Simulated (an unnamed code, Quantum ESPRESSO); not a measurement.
# Mg(0001), 4 layers against a metal electrode, part 2 of 5

Aim: potential against charge for Mg(0001), 4 layers facing a metal electrode, and the capacitance that follows.

Quantum ESPRESSO 7.5; plane-wave DFT, PBE, GBRV ultrasoft pseudopotentials; geometry by the unnamed code with PAW datasets.

So far. Step 2 (Geometry from the unnamed code):  Held were the atoms numbered 1 and 2; the forces quoted are those on the free ones.

**3. SCF with pw.x: charge -0.0268 e**

ESM with bc3 puts vacuum below and a metal electrode at the cell's upper end, z = c/2, which holds the counter charge and sets the zero of potential. tot_charge counts missing electrons, so a negative value adds electrons. The energies and forces that the log prints for charged cells are not used here.

Level of this step: plane-wave DFT, PBE, GBRV ultrasoft pseudopotentials (Quantum ESPRESSO 7.5).

The input, q0.in:

```
&control
  prefix = 'q0'
  outdir = './out'
  pseudo_dir = './pseudo'
  calculation = 'scf'
  tprnfor = .true.
/
&system
  ibrav = 0
  nat = 4
  ntyp = 1
  ecutwfc = 40
  ecutrho = 200
  occupations = 'smearing'
  smearing = 'mv'
  degauss = 0.02
  assume_isolated = 'esm'
  esm_bc = 'bc3'
  tot_charge = -0.0268
/
&electrons
  conv_thr = 1e-08
  mixing_beta = 0.4
  electron_maxstep = 120
  mixing_mode = 'local-TF'
/
ATOMIC_SPECIES
  Mg  24.3050  mg_pbe_v1.4.uspp.F.UPF
CELL_PARAMETERS angstrom
  3.20999999997226 0.00000000000000 0.00000000000000
  1.60499999998613 2.77994154612402 0.00000000000000
  0.00000000000000 0.00000000000000 22.81956000000000
ATOMIC_POSITIONS crystal
  Mg  0.666666666667 0.666666666667 -0.106588784706
  Mg  0.000000000000 0.000000000000 0.007634276594
  Mg  0.666666666667 0.666666666667 0.122238692626
  Mg  0.000000000000 0.000000000000 0.238054947945
K_POINTS automatic
  12 12 1 0 0 0
```

On the command line:

```sh
> OMP_NUM_THREADS=1 mpirun -n 8 pw.x -nk 8 -in q0.in > q0.out
```

Output:

```text
Program PWSCF v.7.5 starts
[citation notice left out]

     Parallel version (MPI & OpenMP), running on       8 processor cores
     Number of MPI processes:                 8
     Threads/MPI process:                     1

     MPI processes distributed on     1 nodes
[...]
Current dimensions of program PWSCF are:
     Max number of different atomic species (ntypx) = 10
     Max number of k-points (npk) =  40000
     Max angular momentum in pseudopotentials (lmaxx) =  4
     Message from routine setup:
     using ibrav=0 with symmetry is DISCOURAGED, use correct ibrav instead

     K-points division:     npool     =       8
     Subspace diagonalization in iterative solution of the eigenvalue problem:
     a serial algorithm will be used

     G-vector sticks info
     --------------------
     sticks:   dense  smooth     PW     G-vecs:    dense   smooth      PW
     Sum         511     409    121                65781    46985    8293

     Using Slab Decomposition

     bravais-lattice index     =            0
     lattice parameter (alat)  =       6.0660  a.u.
     unit-cell volume          =    1374.1830 (a.u.)^3
     number of atoms/cell      =            4
     number of atomic types    =            1
     number of electrons       =        40.03
     number of Kohn-Sham states=           24
     kinetic-energy cutoff     =      40.0000  Ry
     charge density cutoff     =     200.0000  Ry
     scf convergence threshold =      1.0E-08
     mixing beta               =       0.4000
     number of iterations used =            8  local-TF  mixing
     Exchange-correlation=  SLA  PW   PBX  PBC
                           (   1   4   3   4   0   0   0)

     Effective Screening Medium Method
     =================================
     Boundary Conditions: Vacuum-Slab-Metal
     total charge in unit cell        =  -0.0268
     grid points for fit at edges     =        4

     celldm(1)=   6.066021  celldm(2)=   0.000000  celldm(3)=   0.000000
     celldm(4)=   0.000000  celldm(5)=   0.000000  celldm(6)=   0.000000

     crystal axes: (cart. coord. in units of alat)
               a(1) = (   1.000000   0.000000   0.000000 )
               a(2) = (   0.500000   0.866025   0.000000 )
               a(3) = (   0.000000   0.000000   7.108897 )

     reciprocal axes: (cart. coord. in units 2 pi/alat)
               b(1) = (  1.000000 -0.577350  0.000000 )
               b(2) = (  0.000000  1.154701  0.000000 )
               b(3) = (  0.000000  0.000000  0.140669 )

     PseudoPot. # 1 for Mg read from file:
     ./pseudo/mg_pbe_v1.4.uspp.F.UPF
     Pseudo is Ultrasoft, Zval = 10.0
     Generated by new atomic code, or converted to UPF format
     Using radial grid of  821 points,  7 beta functions with:
                l(1) =   0
                l(2) =   0
                l(3) =   0
                l(4) =   1
                l(5) =   1
                l(6) =   2
                l(7) =   2
     Q(r) pseudized with  8 coefficients,  rinner =    1.200   1.200   1.200
                                                       1.200   1.200

     atomic species   valence    mass     pseudopotential
     Mg               10.00    24.30500     Mg( 1.00)

      6 Sym. Ops. (no inversion) found

   Cartesian axes

     site n.     atom                  positions (alat units)
         1        Mg     tau(   1) = (   1.0000000   0.5773503  -0.7577287  )
         2        Mg     tau(   2) = (   0.0000000   0.0000000   0.0542713  )
         3        Mg     tau(   3) = (   1.0000000   0.5773503   0.8689823  )
         4        Mg     tau(   4) = (   0.0000000   0.0000000   1.6923082  )

     number of k points=    19  Marzari-Vanderbilt smearing, width (Ry)=  0.0200
                       cart. coord. in units 2pi/alat
        k(    1) = (   0.0000000   0.0000000   0.0000000), wk =   0.0138889
        k(    2) = (   0.0000000   0.0962250   0.0000000), wk =   0.0833333
        k(    3) = (   0.0000000   0.1924501   0.0000000), wk =   0.0833333
        k(    4) = (   0.0000000   0.2886751   0.0000000), wk =   0.0833333
        k(    5) = (   0.0000000   0.3849002   0.0000000), wk =   0.0833333
        k(    6) = (   0.0000000   0.4811252   0.0000000), wk =   0.0833333
        k(    7) = (   0.0000000  -0.5773503   0.0000000), wk =   0.0416667
        k(    8) = (   0.0833333   0.1443376   0.0000000), wk =   0.0833333
        k(    9) = (   0.0833333   0.2405626   0.0000000), wk =   0.1666667
        k(   10) = (   0.0833333   0.3367877   0.0000000), wk =   0.1666667
[...]
k(   19) = (   0.3333333  -0.5773503   0.0000000), wk =   0.0277778

     Dense  grid:    65781 G-vectors     FFT dimensions: (  27,  27, 200)

     Smooth grid:    46985 G-vectors     FFT dimensions: (  25,  25, 180)

     Initial potential from superposition of free atoms

     starting charge      38.7991, renormalised to      40.0268

     negative rho (up, down):  5.619E-04 0.000E+00
     Starting wfcs are   20 randomized atomic wfcs +    4 random wfcs

     Self-consistent Calculation

     iteration #  1     ecut=    40.00 Ry     beta= 0.40
     Davidson diagonalization with overlap
     c_bands:  1 eigenvalues not converged
     c_bands:  1 eigenvalues not converged
     ethr =  1.00E-02,  avg # of iterations = 19.3

     negative rho (up, down):  4.011E-03 0.000E+00

     total energy              =    -501.32989800 Ry
     estimated scf accuracy    <       1.75789310 Ry

     iteration #  2     ecut=    40.00 Ry     beta= 0.40
[...]
negative rho (up, down):  7.515E-03 0.000E+00

[...]
total energy              =    -501.25271407 Ry
     estimated scf accuracy    <       0.45214849 Ry

     iteration #  3     ecut=    40.00 Ry     beta= 0.40
[...]
negative rho (up, down):  1.097E-02 0.000E+00

[...]
total energy              =    -501.22327773 Ry
     estimated scf accuracy    <       0.14292932 Ry

     iteration #  4     ecut=    40.00 Ry     beta= 0.40
[...]
negative rho (up, down):  1.392E-02 0.000E+00

[...]
total energy              =    -501.24525466 Ry
     estimated scf accuracy    <       0.01951398 Ry

     iteration #  5     ecut=    40.00 Ry     beta= 0.40
[...]
negative rho (up, down):  9.221E-03 0.000E+00

[...]
total energy              =    -501.25360617 Ry
     estimated scf accuracy    <       0.00120256 Ry

     iteration #  8     ecut=    40.00 Ry     beta= 0.40
[...]
c_bands:  1 eigenvalues not converged
[...]
negative rho (up, down):  5.611E-03 0.000E+00

[...]
total energy              =    -501.25618809 Ry
     estimated scf accuracy    <       0.00030142 Ry

     iteration #  9     ecut=    40.00 Ry     beta= 0.40
[...]
c_bands:  1 eigenvalues not converged
     c_bands:  2 eigenvalues not converged
     c_bands:  1 eigenvalues not converged
[...]
negative rho (up, down):  2.838E-03 0.000E+00

[...]
total energy              =    -501.25822730 Ry
     estimated scf accuracy    <       0.00088314 Ry

     iteration # 10     ecut=    40.00 Ry     beta= 0.40
[...]
c_bands:  1 eigenvalues not converged
     c_bands:  2 eigenvalues not converged
     c_bands:  1 eigenvalues not converged
[...]
negative rho (up, down):  6.177E-04 0.000E+00

[...]
total energy              =    -501.25631214 Ry
     estimated scf accuracy    <       0.00066826 Ry

     iteration # 11     ecut=    40.00 Ry     beta= 0.40
[...]
c_bands:  1 eigenvalues not converged
     c_bands:  2 eigenvalues not converged
     c_bands:  2 eigenvalues not converged
[...]
negative rho (up, down):  3.824E-05 0.000E+00

[...]
total energy              =    -501.25604393 Ry
     estimated scf accuracy    <       0.00012868 Ry

     iteration # 12     ecut=    40.00 Ry     beta= 0.40
[...]
c_bands:  1 eigenvalues not converged
     c_bands:  1 eigenvalues not converged
     c_bands:  1 eigenvalues not converged
[...]
negative rho (up, down):  3.147E-04 0.000E+00

[...]
total energy              =    -501.25471315 Ry
     estimated scf accuracy    <       0.00003888 Ry

     iteration # 13     ecut=    40.00 Ry     beta= 0.40
[...]
c_bands:  1 eigenvalues not converged
[...]
negative rho (up, down):  4.352E-05 0.000E+00

[...]
total energy              =    -501.25447807 Ry
     estimated scf accuracy    <       0.00001128 Ry

     iteration # 14     ecut=    40.00 Ry     beta= 0.40
[...]
c_bands:  1 eigenvalues not converged
[...]
negative rho (up, down):  2.553E-05 0.000E+00

[...]
total energy              =    -501.25482791 Ry
     estimated scf accuracy    <       0.00000867 Ry

     iteration # 15     ecut=    40.00 Ry     beta= 0.40
[...]
negative rho (up, down):  2.346E-05 0.000E+00

[...]
total energy              =    -501.25497443 Ry
     estimated scf accuracy    <       0.00000636 Ry

     iteration # 16     ecut=    40.00 Ry     beta= 0.40
[...]
negative rho (up, down):  2.555E-05 0.000E+00

[...]
total energy              =    -501.25497103 Ry
     estimated scf accuracy    <       0.00000254 Ry

     iteration # 17     ecut=    40.00 Ry     beta= 0.40
[...]
negative rho (up, down):  2.924E-05 0.000E+00

[...]
total energy              =    -501.25496509 Ry
     estimated scf accuracy    <       0.00000051 Ry

     iteration # 18     ecut=    40.00 Ry     beta= 0.40
[...]
negative rho (up, down):  3.021E-05 0.000E+00

[...]
total energy              =    -501.25493190 Ry
     estimated scf accuracy    <       0.00000007 Ry

     iteration # 19     ecut=    40.00 Ry     beta= 0.40
[...]
negative rho (up, down):  2.858E-05 0.000E+00

[...]
total energy              =    -501.25490703 Ry
     estimated scf accuracy    <       0.00000003 Ry

     iteration # 20     ecut=    40.00 Ry     beta= 0.40
[...]
negative rho (up, down):  2.494E-05 0.000E+00

[...]
total energy              =    -501.25489737 Ry
     estimated scf accuracy    <       0.00000003 Ry

     iteration # 21     ecut=    40.00 Ry     beta= 0.40
[...]
negative rho (up, down):  2.452E-05 0.000E+00

[...]
End of self-consistent calculation

          k = 0.0000 0.0000 0.0000 (  5775 PWs)   bands (ev):

   -77.8662 -77.8580 -77.6140 -77.5984 -44.6540 -44.6474 -44.6126 -44.6126
   -44.6039 -44.6039 -44.3925 -44.3715 -44.3693 -44.3693 -44.3536 -44.3536
    -8.1905  -7.4208  -6.1527  -4.4194  -2.6804  -0.5841   0.6392   1.6478

          k = 0.0000 0.0962 0.0000 (  5833 PWs)   bands (ev):

   -77.8661 -77.8579 -77.6138 -77.5983 -44.6538 -44.6473 -44.6141 -44.6130
   -44.6054 -44.6042 -44.3922 -44.3722 -44.3701 -44.3697 -44.3550 -44.3540
    -8.0549  -7.2861  -6.0191  -4.2864  -2.5540  -0.4557   0.7723   1.7788

          k = 0.0000 0.1925 0.0000 (  5831 PWs)   bands (ev):

   -77.8657 -77.8576 -77.6135 -77.5980 -44.6533 -44.6467 -44.6181 -44.6140
   -44.6094 -44.6053 -44.3914 -44.3758 -44.3708 -44.3706 -44.3590 -44.3550
    -7.6494  -6.8831  -5.6196  -3.8894  -2.1748  -0.0747   1.1664   2.1614

          k = 0.0000 0.2887 0.0000 (  5849 PWs)   bands (ev):

   -77.8653 -77.8571 -77.6131 -77.5975 -44.6526 -44.6461 -44.6237 -44.6154
   -44.6149 -44.6066 -44.3903 -44.3812 -44.3722 -44.3708 -44.3644 -44.3563
    -6.9777  -6.2157  -4.9583  -3.2349  -1.5429   0.5255   1.7893   2.4387

          k = 0.0000 0.3849 0.0000 (  5862 PWs)   bands (ev):

   -77.8649 -77.8567 -77.6126 -77.5971 -44.6519 -44.6454 -44.6292 -44.6204
   -44.6168 -44.6080 -44.3894 -44.3866 -44.3736 -44.3711 -44.3694 -44.3577
    -6.0460  -5.2900  -4.0431  -2.3454  -0.6601   0.1549   0.8854   1.5957

          k = 0.0000 0.4811 0.0000 (  5880 PWs)   bands (ev):

   -77.8646 -77.8564 -77.6123 -77.5968 -44.6514 -44.6449 -44.6332 -44.6245
   -44.6178 -44.6090 -44.3910 -44.3885 -44.3747 -44.3734 -44.3707 -44.3587
    -4.8630  -4.1168  -2.9000  -1.9070  -1.0048  -0.9131   0.2027   0.5234

[...]
the Fermi energy is    -1.6480 ev

!    total energy              =    -501.25492637 Ry
     estimated scf accuracy    <          3.2E-09 Ry
     smearing contrib. (-TS)   =      -0.00092644 Ry
     internal energy E=F+TS    =    -501.25399994 Ry

     The total energy is F=E-TS. E is the sum of the following terms:
     one-electron contribution =  -20018.03073464 Ry
     hartree contribution      =    9989.48889097 Ry
     xc contribution           =     -67.40262264 Ry
     ewald contribution        =    9594.69046637 Ry

     convergence has been achieved in  21 iterations

     Forces acting on atoms (cartesian axes, Ry/au):

     atom    1 type  1   force =     0.00000000    0.00000000   -0.00180751
     atom    2 type  1   force =     0.00000000    0.00000000    0.00192340
     atom    3 type  1   force =     0.00000000    0.00000000    0.00002565
     atom    4 type  1   force =     0.00000000    0.00000000    0.00028626

     Total force =     0.002655     Total SCF correction =     0.000342
     SCF correction compared to forces is large: reduce conv_thr to get better values

[...]
=------------------------------------------------------------------------------=
   JOB DONE.
=------------------------------------------------------------------------------=
[...]
```

Numbers from this step:

| Property | Result |
| --- | --- |
| Fermi energy | -1.648 eV |
| vacuum line at the lower end of the cell, over the Fermi level | 3.794 eV |
| slope of the potential above | -0.5411 eV/Å |
| vacuum line at the upper end of the cell, over the Fermi level | 1.649 eV |

The potential energy, planar mean oscillates, so the rows of the table below give means over windows of 2.63 Å about each position, cut where the curve ends. Its maxima inside the range that stand out by 2 % of the span (Å: eV): -1.1: 0.984, 1.5: 1.04, 4.1: 1.10, 7.9: 3.31. Its minima: -2.4: -10.9, 0.2: -10.7, 2.7: -10.8, 5.5: -10.9.

Electrostatic potential energy of an electron; zero at the Fermi level. Potential energy, planar mean against z; means over each step:

| z (Å) | potential energy, planar mean (eV) |
| --- | --- |
| -10.10 | 3.79 |
| -7.47 | 3.79 |
| -4.84 | 3.25 |
| -2.21 | -3.75 |
| 0.42 | -3.67 |
| 3.05 | -3.66 |
| 5.68 | -3.56 |
| 8.31 | 3.05 |
| 10.94 | 2.16 |

The run needed 21 iterations to bring the estimated error under 1e-08 Ry.

Inside the slab this potential holds the local part of the pseudopotentials, which can be repulsive at the nuclei; only its value in the vacuum has a meaning of its own.

Gauss's law asks for a slope of 180.95 q/A = -0.543 eV/Å in the gap; the run gives -0.541.

**4. Self-consistent run: charge -0.0134 e**

The charge is stepped; where the run before has converged, its density is the start.

q1.in, as its differences from the input of step 3:

```diff
@@ -1,3 +1,3 @@
 &control
-  prefix = 'q0'
+  prefix = 'q1'
   outdir = './out'
@@ -18,3 +18,3 @@
   esm_bc = 'bc3'
-  tot_charge = -0.0268
+  tot_charge = -0.0134
 /
@@ -25,2 +25,3 @@
   mixing_mode = 'local-TF'
+  startingpot = 'file'
 /
```

On the command line:

```sh
> cp -r out/q0.save out/q1.save
> OMP_NUM_THREADS=1 mpirun -n 8 pw.x -nk 8 -in q1.in > q1.out
```

Output:

```text
[banner, memory and clock lines left out]
Program PWSCF v.7.5 starts
[...]
Message from routine setup:
[...]
number of electrons       =        40.01
     number of Kohn-Sham states=           24
     kinetic-energy cutoff     =      40.0000  Ry
     charge density cutoff     =     200.0000  Ry
[...]
number of k points=    19  Marzari-Vanderbilt smearing, width (Ry)=  0.0200
[...]
Dense  grid:    65781 G-vectors     FFT dimensions: (  27,  27, 200)
[...]
The initial density is read from file :
[...]
negative rho (up, down):  2.451E-05 0.000E+00
     Starting wfcs are   20 randomized atomic wfcs +    4 random wfcs
[...]
negative rho (up, down):  3.374E-05 0.000E+00
[...]
estimated scf accuracy    <       0.37351564 Ry
[...]
negative rho (up, down):  8.246E-05 0.000E+00
[...]
estimated scf accuracy    <       0.12309546 Ry
[...]
negative rho (up, down):  4.212E-08 0.000E+00
[...]
estimated scf accuracy    <       0.00601858 Ry
[...]
estimated scf accuracy    <       0.00061980 Ry
[...]
estimated scf accuracy    <       0.00027675 Ry
[...]
estimated scf accuracy    <       0.00038507 Ry
[...]
estimated scf accuracy    <       0.00037742 Ry
[...]
estimated scf accuracy    <       0.00025809 Ry
[...]
estimated scf accuracy    <       0.00004978 Ry
[...]
estimated scf accuracy    <       0.00008328 Ry
[...]
estimated scf accuracy    <       0.00012434 Ry
[...]
negative rho (up, down):  9.053E-08 0.000E+00
[...]
estimated scf accuracy    <       0.00005029 Ry
[...]
negative rho (up, down):  3.547E-06 0.000E+00
[...]
estimated scf accuracy    <       0.00001699 Ry
[...]
negative rho (up, down):  2.402E-06 0.000E+00
[...]
estimated scf accuracy    <       0.00000217 Ry
[...]
negative rho (up, down):  5.333E-06 0.000E+00
[...]
estimated scf accuracy    <       0.00000082 Ry
[...]
negative rho (up, down):  2.713E-05 0.000E+00
[...]
estimated scf accuracy    <       0.00000133 Ry
[...]
negative rho (up, down):  2.917E-05 0.000E+00
[...]
estimated scf accuracy    <       0.00000024 Ry
[...]
negative rho (up, down):  2.648E-05 0.000E+00
[...]
estimated scf accuracy    <       0.00000019 Ry
[...]
negative rho (up, down):  2.754E-05 0.000E+00
[...]
estimated scf accuracy    <       0.00000003 Ry
[...]
negative rho (up, down):  2.832E-05 0.000E+00
[...]
the Fermi energy is    -2.6949 ev
!    total energy              =    -501.25240986 Ry
     estimated scf accuracy    <          4.8E-09 Ry
     smearing contrib. (-TS)   =      -0.00097772 Ry
     internal energy E=F+TS    =    -501.25143215 Ry
[...]
one-electron contribution =  -20014.94488899 Ry
     hartree contribution      =    9986.40152940 Ry
     xc contribution           =     -67.39853893 Ry
     ewald contribution        =    9594.69046637 Ry
     convergence has been achieved in  20 iterations
[...]
Total force =     0.002590     Total SCF correction =     0.000154
[...]
```

Numbers from this step:

| Item | Value |
| --- | --- |
| Fermi energy | -2.695 eV |
| vacuum line at the lower end of the cell, over the Fermi level | 3.789 eV |
| slope of the potential above | -0.2705 eV/Å |
| vacuum line at the upper end of the cell, over the Fermi level | 2.696 eV |

The electrode's potential over the Fermi level goes from 1.649 to 2.696 eV, the far face's from 3.794 to 3.789 eV.

(Part 2 of 5 ends here.)

[Logs are printed without paths, hosts, clocks, repeated set-up lines and the standing remarks that a program may print on its own settings, such as how far it seeks lower states.]

[Hosts, paths, dates, database ids (printed as entryN), source tags and the programs' standing remarks are cut or masked in the printed files.]

[Maps of the electrostatic potential energy from the unnamed code leave out the sawtooth potential of an applied field or a dipole correction, so their vacuum need not be flat; planar profiles and work functions include it.]
